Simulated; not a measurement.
# Li2O (111) on Al(111): work function and capacitance, part 5 of 7

Aim: how a film of Li2O (111) changes the work function of Al(111), and how thick it looks to a field.

Plane-wave DFT, PBE-D3(BJ), built-in PAW.

So far. Step 6 (Relaxing in the field, 25 atoms, units 1, field 0.1 V/Å): The dipole is 0.370 e·Å. Step 7 (Field on, atoms free, 25 atoms, units 1, field -0.1 V/Å): The dipole is -0.0491 e·Å.

### Step 8. Film on the metal, relaxed, 34 atoms, units 2

System of this step: 2 units of Li2O (111) on Al(111). The cell holds 34 atoms: 16 Al, 12 Li and 6 O. Cell: a = 5.658 Å, b = 5.658 Å, c = 31.176 Å, α = 90.0°, β = 90.0°, γ = 120.0°. Regions: metal, 16 atoms (16 Al); film, 18 atoms (12 Li and 6 O). Vacuum lies along c.

The next thickness, treated alike, to see whether the work function has settled and what the added layers screen.

input.yaml reads:

```yaml
crystal:
  lattice:
    - [5.6583213099, 0.0, 0.0]
    - [-2.8291606562, 4.9002499864, 0.0]
    - [0.0, 0.0, 31.1760343639]
  atoms:
    - { symbol: Al, position: [0.0, 0.0, 0.2886832846] }
    - { symbol: Al, position: [0.0, 0.5, 0.2886832846] }
    - { symbol: Al, position: [0.5, 0.0, 0.2886832846] }
    - { symbol: Al, position: [0.5, 0.5, 0.2886832846] }
    - { symbol: Al, position: [0.33333333, 0.16666667, 0.3644187776] }
    - { symbol: Al, position: [0.33333333, 0.66666667, 0.3644187776] }
    - { symbol: Al, position: [0.83333333, 0.16666667, 0.3644187776] }
    - { symbol: Al, position: [0.83333333, 0.66666667, 0.3644187776] }
    - { symbol: Al, position: [0.16666667, 0.33333333, 0.4401542706] }
    - { symbol: Al, position: [0.16666667, 0.83333333, 0.4401542706] }
    - { symbol: Al, position: [0.66666667, 0.33333333, 0.4401542706] }
    - { symbol: Al, position: [0.66666667, 0.83333333, 0.4401542706] }
    - { symbol: Al, position: [0.0, 0.0, 0.5158897636] }
    - { symbol: Al, position: [0.0, 0.5, 0.5158897636] }
    - { symbol: Al, position: [0.5, 0.0, 0.5158897636] }
    - { symbol: Al, position: [0.5, 0.5, 0.5158897636] }
    - { symbol: Li, position: [0.1666666667, 0.3333333333, 0.5829797589] }
    - { symbol: Li, position: [0.4999999967, 3.3e-09, 0.5829797589] }
    - { symbol: Li, position: [0.8333333367, 0.6666666633, 0.5829797589] }
    - { symbol: O, position: [0.1666666667, 0.6666666733, 0.6043692517] }
    - { symbol: O, position: [0.4999999967, 0.3333333433, 0.6043692517] }
    - { symbol: O, position: [0.8333333367, 3.3e-09, 0.6043692517] }
    - { symbol: Li, position: [0.1666666667, 3.3e-09, 0.6257587444] }
    - { symbol: Li, position: [0.4999999967, 0.6666666733, 0.6257587444] }
    - { symbol: Li, position: [0.8333333367, 0.3333333333, 0.6257587444] }
    - { symbol: Li, position: [0.1666666667, 0.6666666733, 0.6685377299] }
    - { symbol: Li, position: [0.4999999967, 0.3333333433, 0.6685377299] }
    - { symbol: Li, position: [0.8333333367, 3.3e-09, 0.6685377299] }
    - { symbol: O, position: [0.1666666667, 3.3e-09, 0.6899272227] }
    - { symbol: O, position: [0.4999999967, 0.6666666733, 0.6899272227] }
    - { symbol: O, position: [0.8333333367, 0.3333333333, 0.6899272227] }
    - { symbol: Li, position: [0.1666666667, 0.3333333333, 0.7113167154] }
    - { symbol: Li, position: [0.4999999967, 3.3e-09, 0.7113167154] }
    - { symbol: Li, position: [0.8333333367, 0.6666666633, 0.7113167154] }
kpoints:
  mp_grid: { grid: [6, 6, 1] }
hamiltonian:
  xc: pbe
  dispersion: d3bj
scf:
  occupations: { method: fermi_dirac, width: 0.1 }
  convergence: { dr2_threshold: 1.0e-09 }
efield:
  axis: 3
  dipole_correction: true
  ramp_position: 0.97
  ramp_width: 0.06
relax:
  f_tol: 0.005
  max_steps: 90
  constraints: [{ sites: [0, 1, 2, 3, 4, 5, 6, 7] }]
output:
  dos: { projected: true, e_range: [-8, 6] }
  bader: true
  write_potential: true
  write_density: true
  volumetric_format: npy
  elf: true
```

Run with:

```bash
dft run input.yaml --threads 4 --pin off --max-ram 8192MiB --backend cpu --events-out ev --progress --plain --runs-dir out
```

Numbers of over 12 decimals in the logs are rounded to 6 here.

The program printed:

```text
[...]
Crystal: 34 atoms, lattice volume = 864.424 Å³
Basis set: ecut = 420 eV, 16965 PW (Γ), exchange–correlation on 80×80×432 points (8 copies of the dense FFT grid, shifted against one another)
Bands: 94, of which v1, the nominal top of the filled ones, is band 60 counted from 1 (59 counted from 0)
Symmetry: 3 space group operations
[...]
k-points: 8 of 36 (time reversal used)
[...]
SCF iter   1: F=—  HF=-14481.880451 eV  |F-HF|=—  |Δ(HF+E_count)|=         —  Δρ=1.65e-3  dr2=2.27e-1  ethr=1.77e-3  p=0.328 e·Å  D=6.87e-2 V/Å  ΔV_dip=-2.14 eV  dr2_dipole=2.40e-2  V_vac-E_F(+/−)=1.85/3.99 eV  ⟨swp⟩=11.0  Hψ=4365  notcnv=0  defer=42
[...]
SCF iter  11: F=-14481.869950 eV  HF=-14481.869950 eV  |F-HF|=5.07e-10  |Δ(HF+E_count)|=   6.60e-9  Δρ=1.32e-7  dr2=1.68e-10  ethr=1.00e-12  p=0.343 e·Å  D=7.18e-2 V/Å  ΔV_dip=-2.24 eV  dr2_dipole=8.27e-12  V_vac-E_F(+/−)=1.78/4.02 eV  ⟨swp⟩=18.1  Hψ=4973  notcnv=0
SCF 1 converged in 11 iterations: F = -14481.869950 eV  dr2 = 1.68e-10
[...]
relax step   1: F+E_penalty+E_count = -14481.86994990 eV  Δ(F+E_penalty+E_count) = +0.000e0 eV  max|allowed force component| = 3.071e0 eV/Å  Δτ_max = 0.0000 Å  (11 SCF iters, accepted)
[...]
SCF iter  11: F=-14482.514174 eV  HF=-14482.514174 eV  |F-HF|=6.40e-10  |Δ(HF+E_count)|=   1.48e-8  Δρ=1.83e-7  dr2=5.74e-10  ethr=1.00e-12  p=0.254 e·Å  D=5.33e-2 V/Å  ΔV_dip=-1.66 eV  dr2_dipole=8.45e-11  V_vac-E_F(+/−)=2.31/3.97 eV  ⟨swp⟩=16.2  Hψ=4729  notcnv=0
SCF 2 converged in 11 iterations: F = -14482.514174 eV  dr2 = 5.74e-10
[...]
relax step   2: F+E_penalty+E_count = -14482.51417399 eV  Δ(F+E_penalty+E_count) = -6.442e-1 eV  max|allowed force component| = 1.556e0 eV/Å  Δτ_max = 0.1965 Å  (11 SCF iters, accepted)
[...]
SCF iter  11: F=-14482.784646 eV  HF=-14482.784646 eV  |F-HF|=1.32e-9  |Δ(HF+E_count)|=   1.18e-8  Δρ=1.55e-7  dr2=2.81e-10  ethr=1.00e-12  p=0.196 e·Å  D=4.10e-2 V/Å  ΔV_dip=-1.28 eV  dr2_dipole=5.28e-12  V_vac-E_F(+/−)=2.68/3.96 eV  ⟨swp⟩=15.9  Hψ=4863  notcnv=0
SCF 3 converged in 11 iterations: F = -14482.784646 eV  dr2 = 2.81e-10
relax step   3: F+E_penalty+E_count = -14482.78464555 eV  Δ(F+E_penalty+E_count) = -2.705e-1 eV  max|allowed force component| = 2.758e-1 eV/Å  Δτ_max = 0.1803 Å  (11 SCF iters, accepted)
[...]
relax step   4: F+E_penalty+E_count = -14482.81146427 eV  Δ(F+E_penalty+E_count) = -2.682e-2 eV  max|allowed force component| = 1.650e-1 eV/Å  Δτ_max = 0.1516 Å  (11 SCF iters, accepted)
[...]
relax step   5: F+E_penalty+E_count = -14482.82267125 eV  Δ(F+E_penalty+E_count) = -1.121e-2 eV  max|allowed force component| = 4.979e-2 eV/Å  Δτ_max = 0.0530 Å  (10 SCF iters, accepted)
[...]
relax step   6: F+E_penalty+E_count = -14482.82379324 eV  Δ(F+E_penalty+E_count) = -1.122e-3 eV  max|allowed force component| = 1.457e-2 eV/Å  Δτ_max = 0.0219 Å  (9 SCF iters, accepted)
SCF iter   1: F=—  HF=-14482.827044 eV  |F-HF|=—  |Δ(HF+E_count)|=         —  Δρ=6.96e-4  dr2=1.45e-2  ethr=8.25e-5  p=0.182 e·Å  D=3.80e-2 V/Å  ΔV_dip=-1.19 eV  dr2_dipole=5.01e-4  V_vac-E_F(+/−)=2.80/3.98 eV  ⟨swp⟩=2.0  Hψ=1405  notcnv=0  defer=120
[...]
SCF iter   9: F=-14482.824046 eV  HF=-14482.824046 eV  |F-HF|=8.11e-10  |Δ(HF+E_count)|=   6.36e-9  Δρ=1.94e-7  dr2=5.12e-10  ethr=1.00e-12  p=0.180 e·Å  D=3.77e-2 V/Å  ΔV_dip=-1.17 eV  dr2_dipole=6.85e-11  V_vac-E_F(+/−)=2.81/3.99 eV  ⟨swp⟩=12.0  Hψ=4438  notcnv=0
SCF 7 converged in 9 iterations: F = -14482.824046 eV  dr2 = 5.12e-10
[...]
relax step   7: F+E_penalty+E_count = -14482.82404612 eV  Δ(F+E_penalty+E_count) = -2.529e-4 eV  max|allowed force component| = 4.525e-3 eV/Å  Δτ_max = 0.0161 Å  (9 SCF iters, accepted)
[...]
SCF converged after 9 iterations
Free energy (F): -14482.824046 eV
[...]
Internal energy: -14482.578023 eV  (E = F + TS)
E sigma→0 (E₀):  -14482.701035 eV
Entropy (-TS):   -0.246023 eV (-7.236 meV/atom)
Fermi energy:    1.381429 eV
Dipole field:    D = 0.037690 V/Å  (p = 0.180051 e·Å, saw-weighted, corrected)
Work function:   Φ+ = 2.8141 eV   Φ− = 3.9891 eV
[...]
--- Forces (eV/Å), atoms counted from 1 ---
  atom   1  Al    -0.00453891    -0.00569326     0.12711701
  atom   2  Al    -0.00266105     0.00677744     0.12711701
  atom   3  Al     0.00000000    -0.00000000     0.10928364
  atom   4  Al     0.00719996    -0.00108418     0.12711701
  atom   5  Al     0.00509460     0.00750120    -0.10111917
  atom   6  Al    -0.00904353     0.00066145    -0.10111917
  atom   7  Al     0.00394893    -0.00816265    -0.10111917
  atom   8  Al    -0.00000000    -0.00000000    -0.19338825
  atom   9  Al     0.00000000     0.00000000     0.00125579
  atom  10  Al    -0.00039865    -0.00057324     0.00155716
  atom  11  Al    -0.00029712     0.00063186     0.00155716
  atom  12  Al     0.00069577    -0.00005862     0.00155716
  atom  13  Al    -0.00158862     0.00003820     0.00032470
  atom  14  Al     0.00082739     0.00135668     0.00032470
  atom  15  Al     0.00000000     0.00000000    -0.00304445
  atom  16  Al     0.00076123    -0.00139488     0.00032470
  atom  17  Li     0.00000000    -0.00000000     0.00134549
  atom  18  Li     0.00000000     0.00000000    -0.00452508
  atom  19  Li     0.00000000     0.00000000     0.00100651
  atom  20  O     -0.00210861    -0.00360412     0.00110131
  atom  21  O     -0.00206695     0.00362817     0.00110131
  atom  22  O      0.00417556    -0.00002405     0.00110131
  atom  23  Li    -0.00023976    -0.00004697    -0.00011459
  atom  24  Li     0.00016056    -0.00018415    -0.00011459
  atom  25  Li     0.00007920     0.00023113    -0.00011459
  atom  26  Li     0.00130032     0.00210623     0.00180147
  atom  27  Li     0.00117388    -0.00217923     0.00180147
  atom  28  Li    -0.00247421     0.00007300     0.00180147
  atom  29  O     -0.00244005     0.00000003    -0.00246122
  atom  30  O      0.00122000    -0.00211316    -0.00246122
  atom  31  O      0.00122005     0.00211313    -0.00246122
  atom  32  Li    -0.00000000     0.00000000     0.00110628
  atom  33  Li     0.00000000    -0.00000000     0.00123864
  atom  34  Li     0.00000000     0.00000000     0.00106235
  max |Σ_I F_I| component: 3.91e-5 eV/Å
--- Band table (eV; the first three rows and the last of 8) ---
  k-point 0: bands = [... 56 lower, -0.1460, 0.1133, 0.1133, 1.0226, 1.2030, 1.3332, 1.3440, 1.3440, ... 30 higher]
  k-point 1: bands = [... 56 lower, 0.0578, 0.1826, 0.2368, 0.6293, 0.7570, 1.1657, 1.2192, 1.8666, ... 30 higher]
  k-point 2: bands = [... 56 lower, 0.4470, 0.4965, 1.0219, 1.5643, 1.6393, 1.6508, 2.0665, 2.1885, ... 30 higher]
  k-point 7: bands = [... 56 lower, 0.0900, 0.6981, 0.7094, 1.7933, 2.5296, 2.5812, 2.6558, 3.2649, ... 30 higher]
--- Relaxed structure (7 steps of the walk, 7 accepted, 0 SCFs on fresh bases) ---
  F+E_penalty+E_count = -14482.82404612 eV   max|allowed force component| = 4.525e-3 eV/Å
  atoms:
[...]
- { symbol: Al, position: [5.551115123125783e-17, 0.5, 0.288683] }
    - { symbol: Al, position: [0.500000, 6.130734494363026e-17, 0.288683] }
    - { symbol: Al, position: [0.5, 0.500000, 0.288683] }
    - { symbol: Al, position: [0.333333, 0.166667, 0.364419] }
    - { symbol: Al, position: [0.333333, 0.666667, 0.364419] }
    - { symbol: Al, position: [0.833333, 0.166667, 0.364419] }
    - { symbol: Al, position: [0.833333, 0.666667, 0.364419] }
    - { symbol: Al, position: [0.166667, 0.333333, 0.437498] }
    - { symbol: Al, position: [0.162885, 0.831886, 0.436855] }
    - { symbol: Al, position: [0.669000, 0.337115, 0.436855] }
    - { symbol: Al, position: [0.668114, 0.831000, 0.436855] }
    - { symbol: Al, position: [-0.00510158, 0.00023038, 0.512817] }
    - { symbol: Al, position: [0.00533196, 0.505102, 0.512817] }
    - { symbol: Al, position: [0.500000, 6.130734494363026e-17, 0.506710] }
    - { symbol: Al, position: [0.499770, 0.494668, 0.512817] }
    - { symbol: Li, position: [0.166667, 0.333333, 0.593701] }
    - { symbol: Li, position: [0.500000, 8.804548697117757e-18, 0.594560] }
    - { symbol: Li, position: [0.833333, 0.666667, 0.593639] }
    - { symbol: O, position: [0.165391, 0.665556, 0.614459] }
    - { symbol: O, position: [0.500165, 0.334609, 0.614459] }
    - { symbol: O, position: [0.834444, -0.000165091, 0.614459] }
    - { symbol: Li, position: [0.165479, -0.000107322, 0.634995] }
    - { symbol: Li, position: [0.500107, 0.665586, 0.634995] }
    - { symbol: Li, position: [0.834414, 0.334521, 0.634995] }
    - { symbol: Li, position: [0.166465, 0.666488, 0.677642] }
    - { symbol: Li, position: [0.500023, 0.333535, 0.677642] }
    - { symbol: Li, position: [0.833512, -2.316754597242339e-5, 0.677642] }
    - { symbol: O, position: [0.166853, 2.3561639474043705e-5, 0.698963] }
    - { symbol: O, position: [0.499976, 0.666829, 0.698963] }
    - { symbol: O, position: [0.833171, 0.333147, 0.698963] }
    - { symbol: Li, position: [0.166667, 0.333333, 0.718276] }
    - { symbol: Li, position: [0.500000, 8.804548697117757e-18, 0.718259] }
    - { symbol: Li, position: [0.833333, 0.666667, 0.718276] }
--- Bader charges: 34 sites ---
  site symbol  charge [e]  shift [e]
     0     Al      0.0271     0.0000
     1     Al      0.0271     0.0000
     2     Al      0.0233     0.0000
     3     Al      0.0271     0.0000
     4     Al     -0.0337     0.0000
     5     Al     -0.0337     0.0000
     6     Al     -0.0337     0.0000
     7     Al     -0.0192     0.0000
     8     Al     -0.0350     0.0000
     9     Al     -0.0072     0.0001
    10     Al     -0.0072     0.0001
    11     Al     -0.0072     0.0001
    12     Al      0.0297     0.0000
    13     Al      0.0297     0.0000
    14     Al     -0.1585     0.0003
    15     Al      0.0297     0.0000
    16     Li      0.8604     0.0007
    17     Li      0.8618     0.0007
    18     Li      0.8597     0.0007
    19      O     -1.6676     0.0016
    20      O     -1.6676     0.0016
    21      O     -1.6676     0.0016
    22     Li      0.8524     0.0009
    23     Li      0.8524     0.0009
    24     Li      0.8524     0.0009
    25     Li      0.8514     0.0009
    26     Li      0.8514     0.0009
    27     Li      0.8514     0.0009
    28      O     -1.7196     0.0016
    29      O     -1.7196     0.0016
    30      O     -1.7196     0.0016
    31     Li      0.8701     0.0007
    32     Li      0.8700     0.0008
    33     Li      0.8701     0.0007
  estimated error of the sums over rays = 4.1e-4 e
```

The job ended after 5.7 min (4 threads of Arm Neoverse N1, shared host; peak memory 2.3 GiB; 22 min of CPU time).

The steps of the relaxation:

```
step  energy less that of the first step (eV)  largest force component (eV/Å)
   1                                   0.0000                          3.0711
   2                                  -0.6442                          1.5558
   3                                  -0.9147                          0.2758
   4                                  -0.9415                          0.1650
   5                                  -0.9527                          0.0498
   6                                  -0.9538                          0.0146
   7                                  -0.9541                          0.0045
```

Forces are held to the 3 operations that the run works with; a distortion that breaks them can't arise in this run.

The atoms that moved most (Å):

```
atom      dx      dy     dz  length
Li18   0.000   0.000  0.361   0.361
Li17   0.000   0.000  0.334   0.334
Li19   0.000   0.000  0.332   0.332
 O20  -0.004  -0.005  0.315   0.315
 O22   0.007  -0.001  0.315   0.315
 O21  -0.003   0.006  0.315   0.315
Li24   0.004  -0.005  0.288   0.288
Li23  -0.006  -0.001  0.288   0.288
```

This step gave:

| Quantity | Value |
| --- | --- |
| energy at zero smearing | -14482.7010 eV |
| work function, upper face | 2.814 eV |
| work function, lower face | 3.989 eV |
| dipole along the normal | 0.1801 e·Å |
| step between the vacuum levels | -1.175 eV |

The density of states has structure finer than the step of the table below, so its rows give means over 0.5 eV, whole bins alone (the curve runs from -8 to 2 eV). Peaks (eV: height): -3.12: 43.5, -2.91: 35.8, -2.70: 37.1, -2.28: 38.4, -2.21: 38.5, -2.14: 47.5, -1.72: 49.4.

Density of states against energy, zero at the Fermi level; means over each step:

```
energy (eV)  density of states (states/eV a cell)
       -7.5                                  3.91
       -7.0                                  2.77
       -6.5                                  4.95
       -6.0                                  3.99
       -5.5                                  3.89
       -5.0                                  7.47
       -4.5                                  3.21
       -4.0                                  6.29
       -3.5                                  14.1
       -3.0                                  18.3
       -2.5                                  21.3
       -2.0                                  24.4
       -1.5                                  18.7
       -1.0                                  7.16
       -0.5                                  7.87
        0.0                                  7.41
        0.5                                  7.73
        1.0                                  8.35
        1.5                                  7.12
```

Projected DOS per atom over height of the atomic layer and energy from the Fermi level. Layers: Al4 Al4 Al4 Al4 Li3 O3 Li3 Li3 O3 Li3 from below.

Ten even steps from '_' (0.00 states/eV) to '@' (4.04 states/eV), each cell a mean:
```
____________________
____________________
........____________
..____..____________
..____..____________
..____..____________
____________________
__________--____--__
..________##____@@__
__________##____**__
__......__++____++__
__________--____::__
..____..__..____..__
____________________
____________________
..____..____________
____________________
____________________
____________________
____________________
____________________
____________________
```
Columns: height of the atomic layer (Å) from 9 to 22.4 (not evenly spaced); rows upwards: energy from the Fermi level (eV) from -7.95 to 1.95.

Valence density in the ca plane at fractional y = 0.000, with atoms of Al and Li and O within 0.2 Å of it. It is the smooth field of the valence electrons, not physical close to the nuclei.

Values in e/Å³, 8 rows by 16 columns, each cell a mean:
```
0.2 0.2 0.1 0.1 0.1 2.1 1.3 1.1 0.4 0.0 0.0 0.0 0.0 0.0 0.0 0.0
0.2 0.2 0.2 0.1 0.1 3.4 2.0 2.6 0.9 0.0 0.0 0.0 0.0 0.0 0.0 0.0
0.2 0.2 0.2 0.1 0.1 0.5 0.3 0.1 0.1 0.0 0.0 0.0 0.0 0.0 0.0 0.0
0.2 0.2 0.1 0.1 0.5 2.7 0.1 0.0 1.0 2.2 0.0 0.0 0.0 0.0 0.0 0.0
0.2 0.2 0.1 0.1 0.3 1.5 0.0 0.1 0.6 1.2 0.0 0.0 0.0 0.0 0.0 0.0
0.2 0.2 0.2 0.1 0.0 0.1 0.3 0.2 1.3 0.2 0.0 0.0 0.0 0.0 0.0 0.0
0.2 0.2 0.2 0.1 0.0 0.1 4.1 0.6 5.1 0.6 0.0 0.0 0.0 0.0 0.0 0.0
0.2 0.2 0.1 0.1 0.1 0.2 0.6 0.3 1.5 0.2 0.0 0.0 0.0 0.0 0.0 0.0
```
Columns run along c (16.0 Å, from fractional 0.43 to 0.94 of the cell), rows up along a (5.7 Å). Atoms in or near the plane, at fractional coordinates: Al at (0.51, 0.99), Al at (0.51, 0.50), Li at (0.59, 0.50), O at (0.61, 0.83), Li at (0.63, 0.17), Li at (0.68, 0.83), O at (0.70, 0.17), Li at (0.72, 0.50).

ELF in the ca plane at fractional y = 0.000, with atoms of Al and Li and O within 0.2 Å of it. It is the smooth field of the valence electrons, not physical close to the nuclei.

Values in units of 1e-1, 8 rows by 16 columns, each cell a mean:
```
3.6 6.1 5.2 3.6 5.6 6.0 2.9 3.7 2.6 7.1 7.4 2.4 2.7 1.8 0.5 0.1
5.2 5.3 5.5 6.1 5.3 5.2 6.0 5.7 1.9 7.1 6.9 4.0 4.0 0.4 0.2 0.0
5.1 5.5 5.6 5.5 5.5 5.8 5.6 6.2 1.5 4.0 5.8 0.9 0.4 0.3 0.2 0.1
3.2 6.2 4.9 2.9 5.2 6.4 1.7 4.9 2.3 6.4 0.6 0.5 1.1 6.8 0.1 0.1
3.6 6.1 5.2 3.4 5.4 6.3 2.2 5.5 2.0 4.3 0.4 0.7 1.8 4.1 0.1 0.1
5.3 5.2 5.5 6.0 5.3 5.3 5.7 6.1 1.4 0.4 1.1 2.4 7.4 5.3 2.1 0.3
5.1 5.5 5.6 5.5 5.6 5.3 5.4 6.2 1.8 0.3 6.9 4.1 6.2 7.3 3.1 0.6
3.2 6.2 4.9 3.0 5.5 6.2 2.5 3.7 2.8 3.1 2.8 2.2 7.3 6.4 2.3 0.3
```
Columns run along c (16.0 Å, from fractional 0.30 to 0.81 of the cell), rows up along a (5.7 Å). Atoms in or near the plane, at fractional coordinates: Al at (0.51, 0.99), Al at (0.51, 0.50), Li at (0.59, 0.50), O at (0.61, 0.83), Li at (0.63, 0.17), Li at (0.68, 0.83), O at (0.70, 0.17), Li at (0.72, 0.50).

Electrostatic potential energy in the ca plane at fractional y = 0.000, with atoms of Al and Li and O within 0.2 Å of it. With pseudopotentials it is smooth inside the atoms' cores, unlike the true potential.

Values in eV, 8 rows by 16 columns, each cell a mean:
```
-11   1   0   2  -1   0 -12 -11   4  -6 -10  -6  -7   5   5   5
 -1  -3  -9  -1 -10  -1  -3  -1   5 -12 -17 -11 -14   4   5   5
 -4  -2  -7   0  -7  -1  -7  -1   4   1   2   2   0   1   4   4
-11   1   1   3   1  -3 -11 -10  -2 -22   1   4  -4 -20   2   4
-11   1   0   2   0  -2 -13  -9  -1 -15   1   4  -1 -14   2   4
 -1  -3  -9  -1 -10  -1  -3   1   4   2  -4   2  -5   2   5   5
 -4  -2  -7  -1  -8   0  -5  -3   4   3 -22  -5 -26  -6   5   5
-11   1   1   3   1   0 -12 -11   3   4  -5   1  -7   3   5   5
```
Columns run along c (16.0 Å, from fractional 0.30 to 0.81 of the cell; values clipped at the 3rd and 97th percentile), rows up along a (5.7 Å). Atoms in or near the plane, at fractional coordinates: Al at (0.51, 0.99), Al at (0.51, 0.50), Li at (0.59, 0.50), O at (0.61, 0.83), Li at (0.63, 0.17), Li at (0.68, 0.83), O at (0.70, 0.17), Li at (0.72, 0.50).

The relaxation took 7 steps and lowered the energy by 0.95 eV; the largest force on the free atoms ends at 0.0045 eV/Å.

The work function is now 2.81 eV, -1.24 eV from the bare metal.

(Part 5 of 7 ends here.)

[Logs are printed without paths, hosts, clocks, repeated set-up lines and the standing remarks that a program may print on its own settings, such as how far it seeks lower states.]

[Hosts, paths, dates, database ids (printed as entryN), source tags and the programs' standing remarks are cut or masked in the printed files.]

[Maps of the electrostatic potential energy from the program leave out the sawtooth potential of an applied field or a dipole correction, so their vacuum need not be flat; planar profiles and work functions include it.]
